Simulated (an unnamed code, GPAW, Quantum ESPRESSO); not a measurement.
## Photoemission of NH bridging a bond of graphene in every 8 sites

Aim: core-level components, unfolded bands and work function of NH bridging a bond of graphene in every 8 sites.

Calculated with the unnamed code, Quantum ESPRESSO 7.5 and GPAW 26.7.0; DFT, PBEsol, plane-wave PAW, default files, scalar-relativistic, in the first sound run; inputs show where later runs differ.

### Step 1. Set-up

The cell holds 2 atoms: 2 C. Cell: a = 2.467 Å, b = 2.467 Å, c = 16.000 Å, α = 90.0°, β = 90.0°, γ = 120.0°. It derives from C. Vacuum lies along c.

### Step 2. The plain sheet

The plain sheet, as typed and not relaxed, is the reference.

The input, input.yaml:

```yaml
crystal:
  lattice:
    - [2.467, 0.0, 0.0]
    - [-1.2335, 2.1364846711, 0.0]
    - [0.0, 0.0, 16.0]
  atoms:
    - { symbol: C, position: [0.3333333333, 0.6666666667, 0.5] }
    - { symbol: C, position: [0.6666666667, 0.3333333333, 0.5] }
kpoints:
  mp_grid: { grid: [30, 30, 1] }
  band_path:
    path:
      - [0.3333333333333, 0.3333333333333, 0.0]
      - [0.0, 0.0, 0.0]
      - [0.5, 0.0, 0.0]
      - [0.3333333333333, 0.3333333333333, 0.0]
    npoints: 20
scf:
  occupations: { method: fermi_dirac, width: 0.03 }
  n_extra_bands: 8
hamiltonian:
  xc: pbesol
  pseudopotentials: { kind: paw }
output:
  forces: true
  write_potential: true
  volumetric_format: []
  efg: { contact_densities: true }
  dos:
    projected: true
    de: 0.05
    e_range: [-30, 12]
    method: { smearing: { sigma: 0.1, scheme: gaussian } }
  fatbands: true
```

On the command line:

```console
$ dft run input.yaml --threads 8 --pin off --max-ram 22528MiB --backend cpu --events-out ev --progress --plain --runs-dir out
```

Numbers of over 12 decimals in the logs are rounded to 6 here.

What it wrote:

```text
scf.n_extra_bands = 8 over 4 filled bands (N_el = 8.0): the run solves 12 bands
Engine: dft, x86_64-unknown-linux-gnu
Pseudopotentials: kind: paw
Pseudopotential: C, paw, valence charge 4, recommended cutoff 420 eV (normal), C.paw
Functional definition: PBEsol
  exchange = pbesol_x
  correlation = pbesol_c
Crystal: 2 atoms, lattice volume = 84.331 Å³
Basis set: ecut = 420 eV, 1583 PW (Γ), exchange–correlation on 36×36×216 points (8 copies of the dense FFT grid, shifted against one another)
Bands: 12, of which v1, the nominal top of the filled ones, is band 4 counted from 1 (3 counted from 0)
Symmetry: 24 space group operations
Space group: P6/mmm (ITA 191), of the structure as read, at distance tolerance 4.4e-5 Å
k-points: 91 of 900
Non-local potential: C, projectors of the file, l = 0: 2, l = 1: 2, l = 2: 1
PAW form: soft (Blöchl's): semilocal exchange-correlation on the pseudo side does not see the compensation charge
PAW frozen core: C, regenerated for the run's functional, and the local potential with it (the file was generated under x = pbe(κ = 0.804, μ = 0.219515), c = pbe(β = 0.066725))
PAW one-centre angular grid: C, 110 points (default); XC on 64 Gauss nodes
Initial density: superposition of atomic densities (neutral atoms: chi_scale 0, normalization atom), corrected by the library's trained network
Initial wavefunctions: pseudopotential atomic-orbital guess
Functional: x = pbesol(κ = 0.804, μ = 0.123457), c = pbesol(β = 0.046)
SCF iter   1: F=—  HF=-493.371363 eV  |F-HF|=—  |Δ(HF+E_count)|=         —  Δρ=2.01e-3  dr2=1.76e-3  ethr=1.77e-3  ⟨swp⟩=6.1  Hψ=6962  notcnv=0  defer=11
preconditioner: auto → LDOS  [metal: Δε(μ)=0.000 eV  Ē_g=18.218 eV  σ=0.030 eV  W_gap=0.00  n_scr=8 (ndim 8)  ℏωp=11.4 eV  f_vac=0.742  D(μ)=0.07/eV (n_scr^D=2)  β→1.0]
SCF iter   2: F=—  HF=-493.372786 eV  |F-HF|=—  |Δ(HF+E_count)|=   1.42e-3  Δρ=2.47e-4  dr2=3.57e-5  ethr=2.19e-5  ⟨swp⟩=3.3  Hψ=3209  notcnv=0  defer=165
SCF iter   3: F=—  HF=-493.372795 eV  |F-HF|=—  |Δ(HF+E_count)|=   9.69e-6  Δρ=2.71e-5  dr2=2.91e-7  ethr=4.46e-7  ⟨swp⟩=2.7  Hψ=1768  notcnv=0  defer=165
iter 4 did not close the SCF: its close was put off for the readings that it lacked (scf_convergence_deferred on its scf_iter line)
SCF iter   4: F=-493.372796 eV  HF=-493.372796 eV  |F-HF|=4.94e-9  |Δ(HF+E_count)|=   9.58e-7  Δρ=6.46e-6  dr2=3.98e-8  ethr=3.63e-9  ⟨swp⟩=2.0  Hψ=1836  notcnv=0  defer=165
iter 5 did not close the SCF: its close was put off for the readings that it lacked (scf_convergence_deferred on its scf_iter line)
SCF iter   5: F=-493.372796 eV  HF=-493.372796 eV  |F-HF|=1.30e-8  |Δ(HF+E_count)|=   2.30e-9  Δρ=6.45e-7  dr2=1.61e-10  ethr=4.97e-10  ⟨swp⟩=2.3  Hψ=1676  notcnv=0  defer=165
SCF iter   6: F=-493.372796 eV  HF=-493.372796 eV  |F-HF|=1.55e-11  |Δ(HF+E_count)|=   1.30e-8  Δρ=1.01e-7  dr2=3.04e-12  ethr=2.02e-12  ⟨swp⟩=11.4  Hψ=7502  notcnv=0
SCF 1 converged in 6 iterations: F = -493.372796 eV  dr2 = 3.04e-12
  greatest PAW one-centre occupation: 0.670 electrons in one spin orbital (limit 2), on the C atom at site 1 (counted from 0), in its partial waves of l = 0
NSCF: frozen V_eff on 61 k-points
WARN: The output density's exchange-correlation potential varies sharply where the density is thin. Do not read a vacuum level from v_tot or v_xc, or from such a field of the output density. On a cell that repeats whose density bears no net charge and no dipole along the vacuum's axis use v_es (v_loc + v_h of the components); under efield.dipole_correction with no amplitude use v_es + v_field, which holds any externa [...]
SCF converged after 6 iterations
Free energy (F): -493.372796 eV
Harris-Foulkes:  -493.372796 eV  (|F-HF|=1.55e-11)
Internal energy: -493.372611 eV  (E = F + TS)
E sigma→0 (E₀):  -493.372704 eV
Entropy (-TS):   -0.000185 eV (-0.092 meV/atom)
Fermi energy:    -1.970598 eV
--- Per-component energies (eV) ---
  E_band       = -88.754811
  E_kinetic    = 181.054130
  E_local      = -2548.469142  (includes V_loc(G=0)·N_el)
  E_nonlocal   = 54.684162
  E_hartree    = 1177.913570
  E_xc         = -94.979349
  E_vxc        = -118.015112  (∫ρ·V_xc dr)
  E_paw        = -190.906477  (= ΣΔE_a)
  E_vpaw       = -13.835979  (= ΣTr[D̂ρ^β])
  E_aug_tail   = 0.000016  (compensation charges beyond the density's cutoff)
  E_ewald      = 927.288279
  E_core_change = 0.042201  (= ΣΔE_core)
  E_smearing   = -0.000185  (= −TS)
  E_closure    = 0.000000  (closes the sum)
  Σ components = -493.372796   (vs F -493.372796, Δ=0.00e0)
--- Forces (eV/Å), atoms counted from 1 ---
  atom   1  C      0.00000000    -0.00000000     0.00000000
  atom   2  C      0.00000000     0.00000000     0.00000000
  max |Σ_I F_I| component: 3.70e-17 eV/Å
--- PAW observables at the nuclei: V_zz in 10²¹ V/m², potentials from the cell's mean, atoms counted from 1 ---
  atom   1  C  V_zz =    +2.359576   η = 0.0000   by run symmetry: allowed
            electrostatic potential = -403.492800 V   contact ρ = 859.888922 e/Å³
  atom   2  C  V_zz =    +2.359576   η = 0.0000   by run symmetry: allowed
            electrostatic potential = -403.492800 V   contact ρ = 859.888922 e/Å³
--- Band table (eV; the first three rows and the last of 91) ---
  k-point 0: bands = [-21.4440, -9.6123, -4.9791, -4.9791, 1.4281, 2.2993, 2.7188, 4.3450, ... 4 higher]
  k-point 1: bands = [-21.4178, -9.5808, -5.0880, -5.0373, 1.4636, 2.3353, 2.7551, 4.3807, ... 4 higher]
  k-point 2: bands = [-21.3391, -9.4865, -5.4038, -5.2033, 1.5703, 2.4433, 2.8640, 4.4881, ... 4 higher]
  k-point 90: bands = [-14.5057, -14.5057, -12.5707, -1.9706, -1.9706, 8.5329, 10.9483, 10.9483, ... 4 higher]
```

Wall time 5.3 s (8 threads of Intel Xeon Platinum 8259CL at 2.50GHz (Skylake/Cascade Lake), shared host); peak memory 0.51 GiB; 11 s of CPU time.

Numbers from this step:

```
free energy                                    : -493.3728 eV
energy at zero smearing                        : -493.3727 eV
Fermi energy                                   : -1.971 eV
symmetry operations                            : 24
zero of energy                                 : Fermi level
share of occupied states in no projected shell : 0.006 of the occupied states in the window
DOS at the Fermi level                         : 0.0423 states/eV/cell
work function, upper face                      : 4.336 eV
work function, lower face                      : 4.336 eV
```

Electronic bands along the path, in eV, zero at the Fermi level; # counts the bands kept:

| point | #1 | #2 | #3 | #4 | #5 | #6 |
| --- | --- | --- | --- | --- | --- | --- |
| K | -12.54 | -10.60 | 0.00 | 0.00 | 10.50 | 12.92 |
| halfway | -7.73 | -6.41 | -5.35 | 6.06 | 6.37 | 6.95 |
| Γ | -7.64 | -3.01 | -3.01 | 3.40 | 4.27 | 4.69 |
| halfway | -7.40 | -5.91 | -5.03 | 5.40 | 6.27 | 6.73 |
| M | -13.24 | -6.41 | -2.36 | 1.66 | 7.33 | 11.23 |
| halfway | -12.83 | -8.23 | -1.76 | 1.44 | 9.87 | 11.61 |
| K | -12.54 | -10.60 | 0.00 | 0.00 | 10.50 | 12.92 |

The electronic bands as a text plot (rows in eV, shown from -8.0 to 4.7 only):

```
    4.4 |        *       *   ********  **      *
    3.9 |                 ****      ***         *
    3.4 |       *             ******             *
    2.8 |     **                                  *
    2.3 |    *                                     *
    1.8 |   *                                       ******
    1.3 |  *                                              ****
    0.7 | *                                                   **
    0.2 |*                                                      *
   -0.3 | *                                                     *
   -0.9 |  *                                                  **
   -1.4 |   *                                              ***
   -1.9 |    *                                          ***
   -2.4 |                                           ****
   -3.0 |     **              *****               **
   -3.5 |       *          ****   ****           *
   -4.0 |        *        ***       * **        *
   -4.6 |         *      **          *  **   ***
   -5.1 |          **   **            *   ***
   -5.6 |            ****              *   ****
   -6.1 |           ****                ***    ******
   -6.7 |          *   ***             ***           ***
   -7.2 |         *  **   ****      ***   *             **
   -7.7 |        *  *         ******                      *
         K                      Γ                    M          K
```

From the Fermi level. The planar mean, electrostatic potential by z:

z (Å), planar mean, electrostatic potential (eV) and a bar from the least value:
```
      0.0        4.3 ##############################
      0.5        4.3 ##############################
      1.0        4.3 ##############################
      1.5        4.3 ##############################
      2.0        4.3 ##############################
      2.5        4.3 ##############################
      3.0        4.3 ##############################
      3.5        4.3 ##############################
      4.0        4.3 ##############################
      4.5        4.3 ##############################
      5.0        4.3 ##############################
      5.5        4.3 ##############################
      6.0        4.3 ##############################
      6.5        3.9 ##############################
      7.0        1.9 ############################
      7.5      -10.0 #################
      8.0      -28.3 
      8.5      -10.0 #################
      9.0        1.9 ############################
      9.5        3.9 ##############################
     10.0        4.3 ##############################
     10.5        4.3 ##############################
     11.0        4.3 ##############################
     11.5        4.3 ##############################
     12.0        4.3 ##############################
     12.5        4.3 ##############################
     13.0        4.3 ##############################
     13.5        4.3 ##############################
     14.0        4.3 ##############################
     14.5        4.3 ##############################
     15.0        4.3 ##############################
     15.5        4.3 ##############################
```

The spectra weight each projected shell by its atomic cross section (Dirac–Hartree–Slater) and angular factor, for linear light with the analyser at 0° from the polarisation. Broadening, on top of any smearing of the DOS itself: a Gaussian of 0.6 eV and a Lorentzian of 0.1 eV plus 0.03 times the binding energy (full widths), Fermi edge at 20 K. Each atom is damped by exp[−depth/(λ cos θ)], θ = 45° from the normal, λ from the universal curve. Curves are cut 10 eV under the photon energy, above any shell that the free atom's threshold puts out of reach, or at the lower edge of the window: 11.2 eV at 21.2 eV, 21.2 eV at 40.8 eV, 21.2 eV at 1486.7 eV, 21.2 eV at 2150 eV and 21.2 eV at 9251.7 eV. Dipole terms alone, which is rough above 3 keV; no background, satellites or final-state effects.

Share of each shell in the spectrum's area (%), by photon energy:

| shell | 21.2 eV | 40.8 eV | 1486.7 eV | 2150 eV | 9251.7 eV |
| --- | --- | --- | --- | --- | --- |
| C 2s | 1.9 | 19.1 | 95.5 | 97.1 | 99.4 |
| C 2p | 98.1 | 80.9 | 4.5 | 2.9 | 0.6 |

Cross sections used, in Mb an electron:

| shell | 21.2 eV | 40.8 eV | 1486.7 eV | 2150 eV | 9251.7 eV |
| --- | --- | --- | --- | --- | --- |
| C 2s | 0.58 | 0.56 | 3.1e-4 | 1.1e-4 | 1.3e-6 |
| C 2p | 2.7 | 0.84 | 9.8e-6 | 2.3e-6 | 6.5e-9 |

The DOS is smeared over a finite mesh, so a small value at the Fermi level depends on both. At the Fermi level the DOS is 0.04 states/eV a cell, a small value.

(Continued in part 2 of 9.)

[Logs are printed without paths, hosts, clocks, repeated set-up lines and the standing remarks that a program may print on its own settings, such as how far it seeks lower states.]

[Hosts, paths, dates, database ids (printed as entryN), source tags and the programs' standing remarks are cut or masked in the printed files.]

[Maps of the electrostatic potential energy from the unnamed code leave out the sawtooth potential of an applied field or a dipole correction, so their vacuum need not be flat; work functions include it.]
